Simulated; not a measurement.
# SrHfO3 (model cell, started as cubic perovskite with Hf in the octahedra): following an unstable mode

Which phase does SrHfO3 (model cell, started as cubic perovskite with Hf in the octahedra) fall into along its unstable mode, and how much energy does it gain?

Main program and level: unnamed code; DFT PBEsol, scalar-relativistic, plane waves, PAW; PAW set soft_1.

Most raw output is cut from this account.

The structure was built from a prototype and need not be the compound's stable phase.

## Step 1: Starting point

The structure is cubic, space group Pm-3m (No. 221). The conventional cell has a = 4.106 Å, b = 4.106 Å, c = 4.106 Å, α = 90.00°, β = 90.00°, γ = 90.00°. Nearest to Sr lie 12 O at 2.90 Å. Hf has 6 O at 2.05 Å nearest. O has 2 Hf at 2.05 Å and 4 Sr at 2.90 Å nearest. Farther neighbours and most contacts between anions are not listed.

## Step 2: Response at finite wavevector

The cell comes from relaxations at this level that are not shown. Stability and thermal properties need the whole zone. Linear response on a 4×4×4 q mesh gives force constants as far as a supercell of that size would, and the tensors from the zone-centre run are typed in so that the long-range dipole term is interpolated apart.

Contents of input.yaml:

```yaml
crystal:
  lattice:
    - [4.1062890954, 0.0, 0.0]
    - [0.0, 4.1062890954, 0.0]
    - [0.0, 0.0, 4.1062890954]
  atoms:
    - { symbol: Sr, position: [0.0, 0.0, 0.0] }
    - { symbol: Hf, position: [0.5, 0.5, 0.5] }
    - { symbol: O, position: [0.5, 0.5, 0.0] }
    - { symbol: O, position: [0.5, 0.0, 0.5] }
    - { symbol: O, position: [0.0, 0.5, 0.5] }
kpoints:
  mp_grid: { grid: [8, 8, 8] }
hamiltonian:
  xc: pbesol
  pseudopotentials: { kind: paw, paw: { folder: soft_1 }, xc_functional: pbe }
scf:
  occupations: { method: fixed }
output:
  eigenvalues: true
phonons:
  method: dfpt
  qmesh: [4, 4, 4]
  temperatures: { t_max: 1000, t_step: 50 }
  qpath:
    path:
      - [[0.0, 0.0, 0.0], [0.0, 0.5, 0.0], [0.5, 0.5, 0.0], [0.0, 0.0, 0.0], [0.5, 0.5, 0.5], [0.0, 0.5, 0.0]]
      - [[0.5, 0.5, 0.5], [0.5, 0.5, 0.0]]
    npoints: 10
  non_analytic_term:
    high_frequency_dielectric_tensor: [[4.4716, 0.0, 0.0], [0.0, 4.4716, 0.0], [0.0, 0.0, 4.4716]]
    born_effective_charges:
      - { species: Sr, tensor: [[2.5895, 0.0, 0.0], [0.0, 2.5895, 0.0], [0.0, 0.0, 2.5895]] }
      - { species: Hf, tensor: [[5.7673, 0.0, 0.0], [0.0, 5.7673, 0.0], [0.0, 0.0, 5.7673]] }
      - { species: O, tensor: [[-1.8567, 0.0, 0.0], [0.0, -1.8567, 0.0], [0.0, 0.0, -4.6434]] }
      - { species: O, tensor: [[-1.8567, 0.0, 0.0], [0.0, -4.6434, 0.0], [0.0, 0.0, -1.8567]] }
      - { species: O, tensor: [[-4.6434, 0.0, 0.0], [0.0, -1.8567, 0.0], [0.0, 0.0, -1.8567]] }
    source: "zone-centre run at this cell"
```

Run with:

```bash
> dft run input.yaml --threads 4 --pin off --max-ram 16384MiB --backend cpu --events-out ev --progress --plain --runs-dir out
```

Elapsed: 18 min, on 4 threads of Arm Neoverse V1, shared host; peak memory 2.9 GiB.

This step gave:

| Property | Result |
| --- | --- |
| gap on the k-mesh | 3.724 eV |
| volume per atom | 13.85 Å³ |
| sum-rule residual before enforcement | 8.73e-5 eV/Å² |
| lowest frequency on the path | -175.8 cm⁻¹ |
| point group | m-3m |
| highest frequency on the path or at a solved wavevector | 866.0 cm⁻¹ |
| highest optical mode at the zone centre (no LO-TO term) | 587.7 cm⁻¹ |
| lowest optical zone-centre mode | -58.75 cm⁻¹ |
| lowest mode on the q mesh (acoustic modes at Γ apart) | -175.8 cm⁻¹ |

Frequencies (cm⁻¹) solved at each irreducible wavevector; negative means imaginary. Frequencies by wavevector, by row:

```csv
q in reciprocal lattice units,star,mode 1,mode 2,mode 3,mode 4,mode 13,mode 14,mode 15
0 0 0,1,-58.8,-58.8,-58.8,0,587.7,587.7,587.7
0 0 0.25,6,-14.2,-14.2,51.6,51.6,583.8,583.8,777.6
0 0 -0.5,3,46.2,46.2,64.8,64.8,579.6,579.6,798.2
0 0.25 0.25,12,-61,38.9,39.1,84.8,580,624.3,798.7
0 0.25 -0.5,12,-85.8,43,55.9,61.7,575.9,631,818.4
0 -0.5 -0.5,3,-163.6,-19.4,-19.4,64,571.8,649.8,838.4
0.25 0.25 0.25,8,-70.5,-39.1,-39.1,66.4,620.2,620.2,817.4
0.25 0.25 -0.5,12,-108.3,-67.7,-17.5,58,616,632.6,835.2
0.25 -0.5 -0.5,6,-169.7,-93.2,-93.2,67.4,618.5,645.1,852
-0.5 -0.5 -0.5,1,-175.8,-175.8,-175.8,68.3,640.4,640.4,866
```

Interpolated from a 4×4×4 q mesh, with the LO-TO term (at Γ the limit along the path; where Γ stands inside the path, tables give the limit on arrival). Phonon branches along the path, in cm⁻¹:

```csv
point,branch 1,branch 2,branch 3,branch 4,branch 12,branch 13,branch 14,branch 15
Γ,-59,-59,0,0,348,588,588,752
halfway,-14,-14,52,52,361,584,584,778
X,46,46,65,65,372,580,580,798
halfway,-86,43,56,62,379,576,631,818
M,-164,-19,-19,64,387,572,650,838
halfway,-61,39,39,85,370,580,624,799
Γ,-59,-59,0,0,348,588,588,752
halfway,-70,-39,-39,66,371,620,620,817
R,-176,-176,-176,68,366,640,640,866
halfway,-108,-68,-18,58,375,616,633,835
X,46,46,65,65,372,580,580,798
jump to R,-176,-176,-176,68,366,640,640,866
halfway,-170,-93,-93,67,376,618,645,852
M,-164,-19,-19,64,387,572,650,838
```

Symmetry leaves 10 wavevectors to solve. The lowest mode among them, the acoustic zeros apart, lies at q = (-0.5, -0.5, -0.5) and is imaginary, 175.8i cm⁻¹, so the energy falls along it.

## Step 3: The mode frozen in, largest atomic shift 0 Å

The mode followed lies at q = (0.25, -0.5, -0.5) with frequency 169.7i cm⁻¹, one of the unstable modes though not the softest. At small amplitude the distorted cell has space group no. 140 by a symmetry search on the positions. The undistorted cell that holds it gives the zero of energy on the same k mesh.

System of this step: SrHfO3 (model cell, started as cubic perovskite with Hf in the octahedra). Symmetry: Pm-3m, No. 221, cubic system. Conventional cell: a = 4.106 Å, b = 4.106 Å, c = 4.106 Å, α = 90.00°, β = 90.00°, γ = 90.00°. Sr has 12 O at 2.90 Å nearest. Nearest to Hf lie 6 O at 2.05 Å. Nearest to O lie 2 Hf at 2.05 Å and 4 Sr at 2.90 Å. Nearest to O lie 2 Hf at 2.05 Å and 4 Sr at 2.90 Å. Farther neighbours and most contacts between anions are not listed.

Contents of input.yaml:

```yaml
crystal:
  lattice:
    - [0.0, -4.1062890954, -4.1062890954]
    - [0.0, -4.1062890954, 4.1062890954]
    - [-8.2125781908, -4.1062890954, 0.0]
  atoms:
    - { symbol: Sr, position: [0.75, 0.75, 0.5] }
    - { symbol: Sr, position: [0.25, 0.25, 0.5] }
    - { symbol: Sr, position: [0.5, 0.5, 0.0] }
    - { symbol: Sr, position: [0.0, 0.0, 0.0] }
    - { symbol: Hf, position: [0.375, 0.875, 0.25] }
    - { symbol: Hf, position: [0.875, 0.375, 0.25] }
    - { symbol: Hf, position: [0.125, 0.625, 0.75] }
    - { symbol: Hf, position: [0.625, 0.125, 0.75] }
    - { symbol: O, position: [0.625, 0.625, 0.25] }
    - { symbol: O, position: [0.125, 0.125, 0.25] }
    - { symbol: O, position: [0.375, 0.375, 0.75] }
    - { symbol: O, position: [0.875, 0.875, 0.75] }
    - { symbol: O, position: [0.625, 0.125, 0.25] }
    - { symbol: O, position: [0.125, 0.625, 0.25] }
    - { symbol: O, position: [0.375, 0.875, 0.75] }
    - { symbol: O, position: [0.875, 0.375, 0.75] }
    - { symbol: O, position: [0.25, 0.75, 0.5] }
    - { symbol: O, position: [0.75, 0.25, 0.5] }
    - { symbol: O, position: [0.0, 0.5, 0.0] }
    - { symbol: O, position: [0.5, 0.0, 0.0] }
kpoints:
  mp_grid: { grid: [4, 4, 4] }
hamiltonian:
  xc: pbesol
  pseudopotentials: { kind: paw, paw: { folder: soft_1 }, xc_functional: pbe }
scf:
  occupations: { method: gaussian, width: 0.02 }
output:
  forces: true
  stress: true
  eigenvalues: true
```

Run time: 12 s. Hardware: 4 threads; peak memory 1.2 GiB.

This step gave:

- pressure: -0.004868 GPa
- energy from the undistorted cell: 0 meV/atom

At this level the gap is 3.72 eV on the k-mesh of the self-consistent run, which can miss the band edges.

## Step 4: The mode frozen in, largest atomic shift 0.45 Å

The atoms are moved along the unstable eigenvector, the largest shift by 0.45 Å, with the cell fixed.

Edit input.yaml of step 3 so:

```diff
@@ -14,10 +14,10 @@
     - { symbol: Hf, position: [0.625, 0.125, 0.75] }
-    - { symbol: O, position: [0.625, 0.625, 0.25] }
-    - { symbol: O, position: [0.125, 0.125, 0.25] }
-    - { symbol: O, position: [0.375, 0.375, 0.75] }
-    - { symbol: O, position: [0.875, 0.875, 0.75] }
-    - { symbol: O, position: [0.625, 0.125, 0.25] }
-    - { symbol: O, position: [0.125, 0.625, 0.25] }
-    - { symbol: O, position: [0.375, 0.875, 0.75] }
-    - { symbol: O, position: [0.875, 0.375, 0.75] }
+    - { symbol: O, position: [0.5702060011, 0.5702060011, 0.25] }
+    - { symbol: O, position: [0.1797939989, 0.1797939989, 0.25] }
+    - { symbol: O, position: [0.4297939989, 0.4297939989, 0.75] }
+    - { symbol: O, position: [0.8202060011, 0.8202060011, 0.75] }
+    - { symbol: O, position: [0.6797939989, 0.0702060011, 0.25] }
+    - { symbol: O, position: [0.0702060011, 0.6797939989, 0.25] }
+    - { symbol: O, position: [0.3202060011, 0.9297939989, 0.75] }
+    - { symbol: O, position: [0.9297939989, 0.3202060011, 0.75] }
     - { symbol: O, position: [0.25, 0.75, 0.5] }
```

Wall time 10 s (4 threads); peak memory 1.2 GiB.

This step gave:

* pressure: -3.321 GPa
* gap on the k-mesh: 3.848 eV
* energy from the undistorted cell: -27.42 meV/atom

The energy, extrapolated to zero smearing, is -27.42 meV/atom against the undistorted cell.

The run ends at a pressure of -3.32 GPa, with forces up to 0.11 eV/Å.

## Step 5: Energy along the mode, all amplitudes (two of the runs are shown above)

An imaginary frequency means negative curvature, so the energy should fall and then rise again as anharmonic terms take over.

Numbers from this step:

| Item | Value |
| --- | --- |
| depth at the lowest point sampled | 27.42 meV/atom |
| largest atomic shift at that point | 0.45 Å |

The energy from the parent by largest atomic shift:

```csv
largest atomic shift (Å),energy from the parent (meV/atom)
0.000,0
0.040,-0.539
0.080,-2.12
0.140,-6.21
0.220,-13.8
0.320,-23.6
0.450,-27.4
0.600,-0.547
```

Displacement at unit largest shift by atom:

```csv
atom,x (Å),y (Å),z (Å),size
Sr1,0.00,0.00,0.00,0.00
Sr2,0.00,0.00,0.00,0.00
Sr3,0.00,0.00,0.00,0.00
Sr4,0.00,0.00,0.00,0.00
Hf5,0.00,0.00,0.00,0.00
Hf6,0.00,0.00,0.00,0.00
Hf7,0.00,0.00,0.00,0.00
Hf8,0.00,0.00,0.00,0.00
O9,0.00,1.00,0.00,1.00
O10,0.00,-1.00,0.00,1.00
O11,0.00,-1.00,0.00,1.00
O12,0.00,1.00,0.00,1.00
O13,0.00,0.00,-1.00,1.00
O14,0.00,0.00,1.00,1.00
O15,0.00,0.00,1.00,1.00
O16,0.00,0.00,-1.00,1.00
O17,0.00,0.00,0.00,0.00
O18,0.00,0.00,0.00,0.00
O19,0.00,0.00,0.00,0.00
O20,0.00,0.00,0.00,0.00
```

The lowest of the steps tried is at 0.45 Å, 27.4 meV/atom below the parent; the bottom of the well need not coincide with a step.

## Step 6: Relaxing from the distorted cell

Starting from the lowest point found, all atoms and the cell are let go, so that strain and other modes of the same symmetry can join in.

Edit input.yaml of step 4 so:

```diff
@@ -32,3 +32,3 @@
 scf:
-  occupations: { method: gaussian, width: 0.02 }
+  occupations: { method: fixed }
 output:
@@ -37 +37,10 @@
   eigenvalues: true
+  write_density: true
+  write_potential: true
+  elf: true
+  volumetric_format: npy
+relax:
+  adjacent_minimum: "off"
+  f_tol: 0.002
+  max_steps: 120
+  cell: { stress_tol: 0.03 }
```

The job ended after 1.7 min (4 threads; peak memory 1.2 GiB; 6.6 min of CPU time).

Step by step:

```csv
step,energy less that of the first step (eV),largest force component (eV/Å),pressure (GPa),volume (Å³)
1,0.0000,0.1076,-3.32,276.95
2,-0.1391,0.0451,1.87,267.89
3,-0.1507,0.0128,0.08,270.59
4,-0.1496,0.0290,0.20,270.68
5,-0.1508,0.0041,0.00,270.75
6,-0.1508,0.0006,0.00,270.74
7*,-0.1393,0.0007,-0.09,270.74
8,-0.1398,0.0001,0.00,270.58
9*,-0.1395,0.0001,0.00,270.58
```

Relaxation steps marked * repeat the geometry before them on a plane-wave basis chosen anew for their cell, so energy and pressure can jump there. Relaxation step 4 was tried and not accepted.

The run keeps the 16 symmetry operations that it works with, so distortions that break them were not tested.

```csv
"conventional cell, symmetrised",before,after,change
a (Å),5.807,5.717,-1.6 %
b (Å),5.807,5.717,-1.6 %
c (Å),16.425,16.556,+0.8 %
volume (Å³/atom),13.85,13.53,-2.3 %
```

The atoms that moved most (Å, as changes of fractional coordinates times the final cell):

```csv
atom,dx,dy,dz,length
O12,0.004,0.012,0.000,0.013
O15,0.004,0.000,0.012,0.013
O16,0.004,0.000,-0.012,0.013
O13,-0.004,0.000,-0.012,0.013
O14,-0.004,0.000,0.012,0.013
O10,-0.004,-0.012,0.000,0.013
O11,0.004,-0.012,0.000,0.013
O9,-0.004,0.012,0.000,0.013
```

The relaxed structure:

```cif
data_structure
_symmetry_space_group_name_H-M 'P 1'
_symmetry_Int_Tables_number 1
_cell_length_a 5.7172
_cell_length_b 5.7172
_cell_length_c 9.2125
_cell_angle_alpha 71.923
_cell_angle_beta 71.923
_cell_angle_gamma 90.000
_cell_volume 270.58
loop_
_atom_site_label
_atom_site_type_symbol
_atom_site_fract_x
_atom_site_fract_y
_atom_site_fract_z
_atom_site_occupancy
Sr1 Sr 0.75000 0.75000 0.50000 1
Sr2 Sr 0.25000 0.25000 0.50000 1
Sr3 Sr 0.50000 0.50000 0.00000 1
Sr4 Sr 0.00000 0.00000 0.00000 1
Hf5 Hf 0.37483 0.87483 0.25034 1
Hf6 Hf 0.87483 0.37483 0.25034 1
Hf7 Hf 0.12517 0.62517 0.74966 1
Hf8 Hf 0.62517 0.12517 0.74966 1
O9 O 0.56842 0.56842 0.25050 1
O10 O 0.18107 0.18107 0.25050 1
O11 O 0.43158 0.43158 0.74950 1
O12 O 0.81893 0.81893 0.74950 1
O13 O 0.68107 0.06842 0.25050 1
O14 O 0.06842 0.68107 0.25050 1
O15 O 0.31893 0.93158 0.74950 1
O16 O 0.93158 0.31893 0.74950 1
O17 O 0.25000 0.75000 0.50000 1
O18 O 0.75000 0.25000 0.50000 1
O19 O 0.00000 0.50000 0.00000 1
O20 O 0.50000 0.00000 0.00000 1
```

This step gave:

| Quantity | Value |
| --- | --- |
| pressure | -0.002426 GPa |
| gap on the k-mesh | 3.870 eV |
| volume per atom | 13.53 Å³ |

ELF in the ac plane of the conventional cell at fractional y = 0.000, with atoms of Sr and Hf and O within 0.2 Å of it. It is the smooth field of the valence electrons, not physical close to the nuclei.

Ten even steps from '_' (0.05) to '@' (0.83), each cell a mean:
```
%%@@##::__++@@##**@@%%::__++%%%%
==--..______::====--..______::==
@@%%==..::--::____..----..::##@@
@@##--__::::..______::::....**%%
++==::____..==****++::____..--==
##@@%%::__**@@**==%%@@--..**@@%%
%%%%##::__++@@##**@@%%::__++%%%%
==--..______::====--..______::==
@@%%==..::--::____..----..::##@@
@@##--__::::..______::::....**%%
++==::____..==**##++::____..--==
##@@%%--__**@@**==%%@@--..**@@%%
%%@@##::__++@@##**@@%%::__++%%%%
==--..______::====--..______::==
@@%%==..::--::____..----..::##@@
@@##--__::::..______::::....**%%
++==::____..==****++::____..--==
##@@%%::__**@@**==%%@@--__**@@%%
%%%%##::__++@@##**@@%%::__++%%%%
==--..______::====--..______::==
@@%%==..::--::____..----..::##@@
@@##--__::::..______::::....**%%
++==::____..==**##++::____..--==
##@@%%::__**@@**==%%@@--..**@@%%
```
Columns run along a (5.7 Å), rows up along c (16.6 Å), edges of the conventional cell, whose origin can differ from the input's. Atoms in or near the plane, at fractional coordinates: Sr at (0.50, 0.75), Sr at (0.50, 0.25), Sr at (0.50, 0.00), Sr at (0.50, 0.50), Hf at (0.00, 0.63), Hf at (0.00, 0.13), Hf at (0.00, 0.87), Hf at (0.00, 0.37), O at (0.00, 0.75), O at (0.00, 0.25), O at (0.00, 0.00), O at (0.00, 0.50).

Electrostatic potential energy in the ac plane of the conventional cell at fractional y = 0.000, with atoms of Sr and Hf and O within 0.2 Å of it. With pseudopotentials it is smooth inside the atoms' cores, unlike the true potential.

Ten even steps from '_' (-101 eV) to '@' (15 eV), each cell a mean:
```
**%%@@@@@@%%**::..--%%@@@@@@@@##
%%%%@@@@@@@@@@@@%%@@@@@@@@@@%%%%
######@@@@@@@@@@@@@@@@@@@@%%####
####%%@@@@@@@@@@@@@@@@@@@@%%####
%%@@@@@@@@@@@@%%##%%@@@@@@@@@@%%
**##@@@@@@%%++____::##@@@@@@%%**
**%%@@@@@@%%**::..==%%@@@@@@@@##
%%%%@@@@@@@@@@@@%%@@@@@@@@@@%%%%
######@@@@@@@@@@@@@@@@@@@@%%####
####%%@@@@@@@@@@@@@@@@@@@@%%####
%%@@@@@@@@@@@@%%##%%@@@@@@@@@@%%
**##@@@@@@%%==____::##@@@@@@%%**
**%%@@@@@@%%**::..--%%@@@@@@@@##
%%%%@@@@@@@@@@@@%%@@@@@@@@@@%%%%
######@@@@@@@@@@@@@@@@@@@@%%####
####%%@@@@@@@@@@@@@@@@@@@@%%####
%%@@@@@@@@@@@@%%##%%@@@@@@@@@@%%
**##@@@@@@%%++____::##@@@@@@%%**
**%%@@@@@@%%**::..==%%@@@@@@@@##
%%%%@@@@@@@@@@@@%%@@@@@@@@@@%%%%
######@@@@@@@@@@@@@@@@@@@@%%####
####%%@@@@@@@@@@@@@@@@@@@@%%####
%%@@@@@@@@@@@@%%##%%@@@@@@@@@@%%
**##@@@@@@%%==____::##@@@@@@%%**
```
Columns run along a (5.7 Å; values clipped at the 3rd and 97th percentile), rows up along c (16.6 Å), edges of the conventional cell, whose origin can differ from the input's. Atoms in or near the plane, at fractional coordinates: Sr at (0.50, 0.75), Sr at (0.50, 0.25), Sr at (0.50, 0.00), Sr at (0.50, 0.50), Hf at (0.00, 0.63), Hf at (0.00, 0.13), Hf at (0.00, 0.87), Hf at (0.00, 0.37), O at (0.00, 0.75), O at (0.00, 0.25), O at (0.00, 0.00), O at (0.00, 0.50).

Valence density in the ac plane of the conventional cell at fractional y = 0.000, with atoms of Sr and Hf and O within 0.2 Å of it. It is the smooth field of the valence electrons, not physical close to the nuclei.

Ten steps, logarithmic in the rise over the least value, from '0' (0 e/Å³) to '9' (32 e/Å³), each cell a mean:
```
5410013444200135
3210000111000013
9731000000000159
9620000000000148
3200001222000012
6420024444300135
5410013444200135
3210000111000013
9731000000000159
8620000000000148
2200001222000012
6420024444300135
5410013444200135
3210000111000013
9731000000000159
9620000000000148
3200001222000012
6420024444300135
5410013444200135
3210000111000013
9731000000000159
8620000000000148
2200001222000012
6420024444300135
```
Columns run along a (5.7 Å), rows up along c (16.6 Å), edges of the conventional cell, whose origin can differ from the input's. Atoms in or near the plane, at fractional coordinates: Sr at (0.50, 0.75), Sr at (0.50, 0.25), Sr at (0.50, 0.00), Sr at (0.50, 0.50), Hf at (0.00, 0.63), Hf at (0.00, 0.13), Hf at (0.00, 0.87), Hf at (0.00, 0.37), O at (0.00, 0.75), O at (0.00, 0.25), O at (0.00, 0.00), O at (0.00, 0.50).

The distorted start has space group I4/mcm; the relaxation ends in I4/mcm.

## Step 7: The phases reached

The phases reached along the modes that were followed are set side by side.

Energies are those of the first relaxation, on the mesh of the frozen mode; space group, volume and gap are those of the last relaxation. Phases, by row:

```csv
mode frozen in,space group,energy from parent (meV/atom),volume (Å³/atom),gap on mesh (eV),lowest zone-centre optical mode (cm⁻¹),largest shift (Å)
parent,Pm-3m,0,13.85,3.724,–,–
"q = (-0.5, -0.5, -0.5), 176i cm⁻¹",I4/mcm,-38.23,13.51,4.093,-79.5,0.464
"q = (-0.5, -0.5, -0.5), 176i cm⁻¹",R-3c,-40.26,13.54,4.068,-41.6,0.384
"q = (-0.5, -0.5, -0.5), 176i cm⁻¹",Imma,-42.48,13.52,4.002,73.8,0.468
"q = (0.25, -0.5, -0.5), 170i cm⁻¹",I4/mcm,-34.39,13.53,3.87,–,0.455
```

## Step 8: What came out

```json
{
 "unstable mode of the parent": "q = (0.25, -0.5, -0.5), 170i cm⁻¹",
 "depth at the lowest point sampled": "27.4 meV/atom",
 "largest atomic shift at that point": "0.45 Å",
 "space group reached (within 0.01 Å)": "I4/mcm",
 "energy gained over the parent (first relaxation, on the mesh of the frozen mode)": "34.4 meV/atom",
 "volume per atom, phase reached": "13.5 Å³",
 "gap on the k-mesh, phase reached": "3.87 eV"
}
```

**Reading.** Along this mode the structure falls into I4/mcm, 34.4 meV/atom below the parent. At the parent's cell the well is 27.42 meV/atom deep on the steps tried, with its lowest point at a shift of 0.45 Å. Relaxing atoms and cell changes the gain by +6.97 meV/atom against the lowest step (energies at zero smearing). The modes of the phase reached were not computed on this path. Of the 4 patterns followed to their end from this parent, this one ends 8.09 meV/atom above the lowest, Imma. Each path keeps the symmetry of its pattern, so a lower phase may lie along a pattern not tried. Spin-orbit coupling is left out, which can matter for the heavy elements here. The PAW files were made for PBE and serve the other functionals too. The starting cell was built on a prototype and not taken from a measurement, so the phase need not exist.

[Logs are printed without paths, hosts, clocks, repeated set-up lines and the standing remarks that a program may print on its own settings, such as how far it seeks lower states.]

[Hosts, paths, dates, database ids (printed as entryN), source tags and the programs' standing remarks are cut or masked in the printed files.]
